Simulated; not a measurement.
# RbH (model cell, started as zinc blende): heat capacity C_V against temperature, fitted and tested on a withheld row

System: RbH (model cell, started as zinc blende), 1 Rb and 1 H in the cell, space group F-43m. Cell as run: a = 4.663, b = 4.663, c = 4.663 Å, angles 60.0, 60.0, 60.0°, 2 atoms. From the study “Lattice dynamics of RbH (model cell, started as zinc blende)”.

Method: DFT PBE, scalar-relativistic, plane waves, PAW; PAW set soft_1. Settings shared by all rows: cutoff 420 eV, 8×8×8 k-mesh, 4×4×4 q-mesh, fixed occupations, PAW set soft 1. The program's warnings: phonon interpolation lacks quadrupole term. Without the field, the optical modes at Γ form one degenerate level at 478 cm⁻¹. With the macroscopic field of the longitudinal modes the top of the zone-centre spectrum lies at 704 cm⁻¹, against 478 cm⁻¹ without it. The starting cell was built on a prototype and not taken from a measurement, so the phase need not exist. These are harmonic frequencies at zero temperature: anharmonic shifts, linewidths and thermal expansion are left out.

Harmonic thermodynamic functions per atom, from the density of states. Interpolated from a 4×4×4 q mesh.

Computed values, one withheld:

```csv
temperature (K),heat capacity C_V (J/mol-atom/K)
0,0.00
50,10.27
100,12.22
200,16.30
300,19.61
400,21.50
500,22.58
600,23.24
700,23.66
800,23.94
900,24.14
1000,?
```

What heat capacity C_V should the row at temperature = 1000 K hold? Fit a suitable law to the other rows.

**Law.** At high temperature the harmonic heat capacity approaches 3R as C_V = 3R (1 − Θ²/20T² + b/T⁴), a parabola in 1/T², with Θ the second-moment Debye temperature. Only rows above 0.85 × 3R are used. In symbols, C_V = c0 + c1 w + c2 w², w = 10⁴/T², with heat capacity C_V in J/mol-atom/K.

**Fit.** Least squares on 6 rows gives c0 = 24.917, c1 = -65.0094 and c2 = 165.346.

```csv
temperature (K),w,computed,fit,computed − fit
400,0.0625,21.50,21.500,0.000
500,0.04,22.58,22.581,-0.001
600,0.027778,23.24,23.239,0.001
700,0.020408,23.66,23.659,0.001
800,0.015625,23.94,23.942,-0.002
900,0.012346,24.14,24.140,0.000
```

The intercept, 24.92, stands against 3R = 24.94 J/(mol K). From the linear term, Θ = √(−20 × 10⁴ c1 / c0) = 722 K.

**Prediction.** At temperature = 1000 K, w = 0.01, so the law predicts 24.283 J/mol-atom/K. The computed value is 24.29 J/mol-atom/K, within one unit of its last digit of the prediction. The row lies beyond the fitted rows, so this is an extrapolation. The miss is of the size of the rounding of the printed values.

Measured cost: 39 s on 4 threads of Intel Xeon Platinum 8488C (Sapphire Rapids), shared host (DFPT phonons, PBE, RbH, 2 atoms, k-mesh 8×8×8, cutoff 420 eV, q-mesh 4×4×4).

[Logs are printed without paths, hosts, clocks, repeated set-up lines and the standing remarks that a program may print on its own settings, such as how far it seeks lower states.]

[Hosts, paths, dates, database ids (printed as entryN), source tags and the programs' standing remarks are cut or masked in the printed files.]
